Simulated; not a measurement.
# Glassy nearly rigid carbon at 4800 K (160 atoms): cheaper and dearer calculations compared, part 3 of 3

Aim: see how far forces, energy and pressure of glassy nearly rigid carbon at 4800 K (160 atoms) move when the settings change, and what each change costs. A setting counts as converged where the r.m.s. difference of forces stays under 1 % of the r.m.s. force.

Kohn-Sham DFT, PBE, PAW (set soft_2), plane waves.

The cell: 160 C. The starting topology of bonds comes from the classical model. Sampling is at Γ alone, for a cell whose shortest periodic width is 12 Å.

So far. Step 9 (Functional PBEsol): Forces differ from the reference by 55 meV/Å r.m.s., 1.7 % of their size; the pressure by -2.7 GPa. Step 10 (Cutoff 350 eV): Forces differ from the reference by 23 meV/Å r.m.s., 0.71 % of their size, within a tolerance of 1 %; the energy by +28 meV/atom and the pressure by +0.031 GPa.

### 11. What each setting buys

Differences are against the plane-wave reference (Kohn-Sham DFT, PBE, PAW (set soft_2), plane waves), whose r.m.s. force component is 3.24 eV/Å. Energies are set beside the reference only for runs with its functional, potentials and electron count. The program adds a Pulay correction for the finite basis to its stress, so pressure follows the cutoff otherwise than in a code without one. Times are for 4 threads of Arm Neoverse V2, shared host. The reference's time includes ELF and grids, which some other runs skip.

| run | Δ force, r.m.s. (meV/Å) | share of r.m.s. force (%) | Δ energy (meV/atom) | Δ pressure (GPa) | cycles | time | host memory (GiB) |
| --- | --- | --- | --- | --- | --- | --- | --- |
| reference | - | - | - | - | 13 | 54 s | 2.4 |
| cutoff 250 eV | 310 | 9.56 | 466 | 4.09 | 13 | 27 s | 1.4 |
| dispersion D4 | 21.9 | 0.675 | - | -1.94 | 13 | 52 s | 2.5 |
| accuracy low | 0.001 | 0 | 0 | 0 | 13 | 49 s | 2.5 |
| functional r2SCAN (500 eV) | 138 | 4.27 | - | -2.73 | 13 | 1.7 min | 4.9 |
| support functions medium | 2.07 | 0.0638 | -3.59 | -0.0203 | 23 | 3.6 min | 2.9 |
| spin polarised | 41.4 | 1.28 | -0.360 | 0.0339 | 62 | 5.2 min | 4.2 |
| functional PBEsol | 55.2 | 1.70 | - | -2.66 | 13 | 48 s | 2.5 |
| cutoff 350 eV | 23.1 | 0.713 | 27.7 | 0.0311 | 13 | 40 s | 2.0 |

### 12. What the reference run shows

With the settings judged, the reference run is read for its physics.

Neighbours are counted within 1.98 Å (C-C).

Length of the force by element and coordination:

| element | coordination | atoms | mean length of the force (eV/Å) | spread | least | most |
| --- | --- | --- | --- | --- | --- | --- |
| C | all | 160 | 4.70 | 3.05 | 0.520 | 17.5 |
| C | 2 | 32 | 3.59 | 1.83 | 0.520 | 9.93 |
| C | 3 | 128 | 4.98 | 3.23 | 0.644 | 17.5 |

The mean of these charges, 0.038 e, is only the charge that the projection spills.

Löwdin charges by element and coordination (they lack the spilled electrons, 0.038 e an atom on average):

| element | coordination | atoms | mean charge (e) | spread | least | most |
| --- | --- | --- | --- | --- | --- | --- |
| C | all | 160 | 0.0381 | 0.0467 | -0.160 | 0.171 |
| C | 2 | 32 | 0.0068 | 0.0589 | -0.113 | 0.171 |
| C | 3 | 128 | 0.0459 | 0.0394 | -0.160 | 0.139 |

States in the cell by windows of 1 eV, zero at the Fermi level; the larger projections on atomic orbitals stand beside the total:

| from (eV) | to (eV) | total | C p | C s |
| --- | --- | --- | --- | --- |
| -10 | -9 | 30.2 | 23.0 | 6.9 |
| -9 | -8 | 36.9 | 31.2 | 5.3 |
| -8 | -7 | 43.9 | 39.2 | 4.2 |
| -7 | -6 | 47.9 | 43.8 | 3.6 |
| -6 | -5 | 47.8 | 44.4 | 3.0 |
| -5 | -4 | 36.9 | 34.3 | 2.3 |
| -4 | -3 | 40.3 | 37.4 | 2.6 |
| -3 | -2 | 44.3 | 40.8 | 3.3 |
| -2 | -1 | 41.7 | 38.3 | 3.2 |
| -1 | 0 | 46.8 | 42.1 | 4.3 |
| 0 | 1 | 43.1 | 38.7 | 3.8 |
| 1 | 2 | 42.0 | 37.0 | 4.1 |
| 2 | 3 | 37.3 | 31.8 | 4.3 |
| 3 | 4 | 32.7 | 27.5 | 3.8 |
| 4 | 5 | 31.1 | 23.9 | 5.2 |

Between -20 and -10 eV lie 224 more states.

The levels nearest the highest filled one (over half full), pooled over k-points and spins:

| level less the highest filled one (eV) | occupation |
| --- | --- |
| -0.158 | 1.96 |
| -0.139 | 1.94 |
| -0.104 | 1.88 |
| -0.0557 | 1.72 |
| -0.0197 | 1.50 |
| 0 | 1.34 |
| 0.0478 | 0.878 |
| 0.0698 | 0.67 |
| 0.199 | 0.073 |
| 0.262 | 0.021 |
| 0.280 | 0.015 |
| 0.324 | 0.006 |

Electrostatic potential energy in the ac plane at fractional y = 0.006, with atoms of C within 0.2 Å of it. With pseudopotentials it is smooth inside the atoms' cores, unlike the true potential.

Ten even steps from '0' (-54 eV) to '9' (10 eV), each cell a mean:
```
2689999610478889887678999999999874
6899999865789999972027999999999766
8999999986689999983137999999998645
9999999960048999998655899999986667
9999999962158999998500489999830169
9999999998889999999622689999841269
8657999999999999999988899999986457
5003899999999999999999999999983005
7215899999999999999999999998776236
9888999889999999999999999887678889
9999998546999999999999888767889999
9999996002899999999997213778999999
9999998546999999999986102799999999
9999999999999999999998778999999999
9999999999999999998899999999999999
9999999999999999876799999999999999
9999999999999999610389999988878999
9999999999999999621478999986215899
9999999999999999987423799987215899
9999999999999999998200699998766899
9999999999999999999756899998501589
9999999999999887899999999998611589
9999999998887644789999999999877889
6899999853676666788899999999988886
```
Columns run along a (12.1 Å; values clipped at the 3rd and 97th percentile), rows up along c (12.1 Å). Atoms in or near the plane, at fractional coordinates: C at (0.24, 0.51), C at (0.29, 0.83), C at (0.60, 0.19), C at (0.68, 0.49), C at (0.06, 0.67), C at (0.61, 0.80), C at (0.93, 0.67), C at (0.90, 0.79), C at (0.53, 0.29), C at (0.87, 0.12), C at (0.57, 0.91).

Valence density in the ac plane at fractional y = 0.006, with atoms of C within 0.2 Å of it. It is the smooth field of the valence electrons, not physical close to the nuclei.

Values in e/Å³, 13 rows by 16 columns, each cell a mean:
```
1.0 0.2 0.1 0.5 1.3 0.6 0.3 0.3 1.0 1.2 0.3 0.1 0.0 0.1 0.3 1.1
0.3 0.0 0.0 0.3 1.1 0.6 0.1 0.1 0.7 1.4 0.5 0.1 0.0 0.2 0.8 1.1
0.1 0.0 0.0 0.3 1.2 0.8 0.1 0.0 0.3 1.4 1.2 0.2 0.1 0.6 1.6 0.7
0.7 0.7 0.2 0.1 0.2 0.1 0.0 0.0 0.1 0.4 0.6 0.2 0.1 0.3 1.4 1.0
1.2 1.1 0.3 0.1 0.1 0.0 0.0 0.0 0.0 0.0 0.1 0.1 0.3 0.6 1.3 1.2
0.1 0.2 0.2 0.8 0.6 0.1 0.0 0.0 0.0 0.1 0.3 0.6 0.9 0.8 0.3 0.1
0.0 0.0 0.2 1.2 1.0 0.1 0.0 0.0 0.1 0.3 1.4 1.4 0.5 0.2 0.0 0.0
0.0 0.0 0.1 0.3 0.2 0.1 0.0 0.1 0.3 0.2 0.4 0.4 0.1 0.0 0.0 0.0
0.0 0.0 0.0 0.0 0.0 0.0 0.1 0.4 1.1 0.5 0.1 0.1 0.2 0.2 0.1 0.0
0.0 0.0 0.0 0.0 0.0 0.0 0.1 0.4 1.5 1.2 0.3 0.1 0.5 1.4 0.7 0.1
0.0 0.0 0.0 0.0 0.0 0.0 0.0 0.1 0.5 1.5 1.0 0.1 0.2 1.1 1.0 0.1
0.0 0.0 0.0 0.0 0.1 0.2 0.4 0.4 0.2 0.4 0.2 0.0 0.1 1.1 1.5 0.3
0.5 0.1 0.0 0.3 0.8 0.9 1.4 1.0 0.5 0.3 0.1 0.0 0.1 0.4 0.6 0.5
```
Columns run along a (12.1 Å), rows up along c (12.1 Å). Atoms in or near the plane, at fractional coordinates: C at (0.24, 0.51), C at (0.29, 0.83), C at (0.60, 0.19), C at (0.68, 0.49), C at (0.06, 0.67), C at (0.61, 0.80), C at (0.93, 0.67), C at (0.90, 0.79), C at (0.53, 0.29), C at (0.87, 0.12), C at (0.57, 0.91).

Löwdin charges run from -0.16 to +0.17 e, about a mean that is the spilled charge alone. Within 0.4 eV of the Fermi level the largest share is C p (91 % of the projected weight).

### 13. Local order

These statistics describe the geometry on which the runs were made.

Density 1.80 g/cm³, 11.11 Å³ an atom.

Pair distribution function in bins of 0.1 Å:

| r (Å) | total |
| --- | --- |
| 1.15 | 0.00 |
| 1.25 | 0.84 |
| 1.35 | 2.77 |
| 1.45 | 2.83 |
| 1.55 | 2.50 |
| 1.65 | 1.42 |
| 1.75 | 0.69 |
| 1.85 | 0.10 |
| 1.95 | 0.03 |
| 2.05 | 0.03 |
| 2.15 | 0.12 |
| 2.25 | 0.61 |
| 2.35 | 1.06 |
| 2.45 | 1.36 |
| 2.55 | 1.71 |
| 2.65 | 1.22 |
| 2.75 | 1.14 |
| 2.85 | 1.07 |
| 2.95 | 0.90 |
| 3.05 | 0.77 |
| 3.15 | 0.71 |
| 3.25 | 0.77 |
| 3.35 | 0.96 |
| 3.45 | 1.00 |
| 3.55 | 1.15 |
| 3.65 | 1.26 |
| 3.75 | 1.01 |
| 3.85 | 1.07 |
| 3.95 | 1.09 |
| 4.05 | 0.98 |
| 4.15 | 0.88 |
| 4.25 | 1.10 |
| 4.35 | 0.93 |
| 4.45 | 0.85 |
| 4.55 | 1.00 |
| 4.65 | 1.04 |
| 4.75 | 1.04 |
| 4.85 | 1.00 |
| 4.95 | 1.01 |
| 5.05 | 1.01 |
| 5.15 | 0.99 |
| 5.25 | 0.96 |
| 5.35 | 0.93 |
| 5.45 | 0.98 |

Bonds by pair of elements; cutoffs follow the first minimum of g(r), held within bounds set by covalent radii, and pairs that aren't listed don't count as bonded:

| pair A-B | cutoff (Å) | bonds | mean length (Å) | spread (Å) | shortest (Å) | B about A | A about B |
| --- | --- | --- | --- | --- | --- | --- | --- |
| C-C | 1.98 | 224 | 1.51 | 0.14 | 1.21 | 2.8 | 2.8 |

How many atoms have how many bonded neighbours:

| element | mean | 2 | 3 |
| --- | --- | --- | --- |
| C | 2.8 | 32 | 128 |

Rings of the network by King's shortest-path rule, up to 12 atoms, one path for each pair of neighbours; H, halogens, alkali and alkaline-earth atoms are left out, and the last column divides by all other atoms, bonded or not:

| ring size (atoms) | rings | per network atom |
| --- | --- | --- |
| 5 | 3 | 0.019 |
| 6 | 5 | 0.031 |
| 7 | 13 | 0.081 |
| 8 | 7 | 0.044 |
| 9 | 16 | 0.1 |
| 10 | 12 | 0.075 |
| 11 | 11 | 0.069 |
| 12 | 5 | 0.031 |

With the cutoffs above, 80 % of C atoms have 3 bonded neighbours. Read as hybridisation, 0 % of the carbon is sp3 and 80 % sp2. Rings of 9 atoms are the most common (22 % of those counted); sizes run from 5 to 12, where the search stops.

The surroundings of C37, which has 2 bonded neighbours where the commonest count for C is 3, nearest first, numbered as they follow in the input and with coordinates relative to it.

| atom | x | y | z | distance (Å) | bonds | Löwdin charge (e) | Fx | Fy | Fz (eV/Å) |
| --- | --- | --- | --- | --- | --- | --- | --- | --- | --- |
| C37 | 0.00 | 0.00 | 0.00 | 0.00 | 2 | -0.11 | 1.49 | 3.74 | 0.27 |
| C126 | 0.07 | 1.24 | -0.86 | 1.51 | 2 | 0.00 | -0.19 | 1.07 | 4.42 |
| C116 | 0.30 | 0.30 | 1.48 | 1.54 | 3 | 0.10 | 1.77 | 1.61 | -1.52 |
| C61 | -0.33 | 2.52 | -0.08 | 2.54 | 3 | 0.09 | -3.85 | -10.48 | 0.56 |
| C32 | 1.81 | -0.07 | 1.78 | 2.54 | 2 | -0.06 | 0.67 | 2.50 | -1.88 |
| C10 | -1.66 | 2.10 | 0.69 | 2.77 | 3 | 0.10 | 0.63 | 0.45 | -4.80 |
| C4 | -0.50 | 1.31 | 2.44 | 2.81 | 3 | 0.00 | 3.02 | -0.04 | 1.91 |
| C107 | -2.51 | 1.50 | -0.32 | 2.94 | 2 | 0.03 | -1.04 | -0.10 | -1.22 |
| C97 | 2.50 | 0.39 | -1.83 | 3.12 | 3 | -0.03 | 3.33 | -1.18 | -3.34 |
| C19 | 1.87 | -1.15 | -2.22 | 3.13 | 3 | 0.01 | -0.86 | 0.90 | 0.17 |

The column of bonds counts only the pairs C-C within 1.98 Å; other neighbours, such as metal atoms beside each other in a compound, aren't counted, and periodic images can show an atom twice.

### 14. Results

| Quantity | Value |
| --- | --- |
| free energy per atom | -249.3569 eV/atom |
| pressure | -11.64 GPa |
| r.m.s. force component | 3.238 eV/Å |
| wall time of the 9 DFT runs | 15 min |

In words: No finished run tests a higher cutoff or a denser k-mesh on its own, so convergence there is open, and in a cell without a clear gap sampling can be the largest error. Of the numerical variants, support functions medium (0.064 %) and cutoff 350 eV (0.71 %) stay within 1 % of the reference; cutoff 250 eV (9.6 %) lies over 1 %. Accuracy low had no effect here: forces stay within 0.002 meV/Å and the energy within 0.002 meV/atom. Among the changes of functional, dispersion, potentials or spin set against this reference, functional r2SCAN (500 eV) moves the forces most, by 138 meV/Å r.m.s. (4.3 %). At 160 atoms the run with support functions medium takes roughly 4.0 times the time of plane waves (whose run also made extra analyses, so the like-for-like ratio is larger), in 23 SCF cycles against 13. Differences between support functions and plane waves include what basis error the plane-wave run still has.

In the run with spin polarised: the cell holds a total moment of 1.72 μB. In the reference run: 9 levels are partly filled, by over 2 % (at Γ alone): no clear gap opens at this level. Levels of broken or missing bonds inside a gap of the host would look the same. With the cutoffs above, 80 % of C atoms have 3 bonded neighbours. Read as hybridisation, 0 % of the carbon is sp3 and 80 % sp2.

Caveats: The force components of 3.2 eV/Å r.m.s. come partly from thermal motion and partly from the difference between the classical potential and DFT. The stress is far from hydrostatic: its diagonal is -16.3, -8.9, -9.8 GPa, compression counted positive. The pressure of -12 GPa is that of one thermal frame, in which the classical model's bond lengths enter as well as the volume, without the kinetic term.

[Logs are printed without paths, hosts, clocks, repeated set-up lines and the standing remarks that a program may print on its own settings, such as how far it seeks lower states.]

[Hosts, paths, dates, database ids (printed as entryN), source tags and the programs' standing remarks are cut or masked in the printed files.]
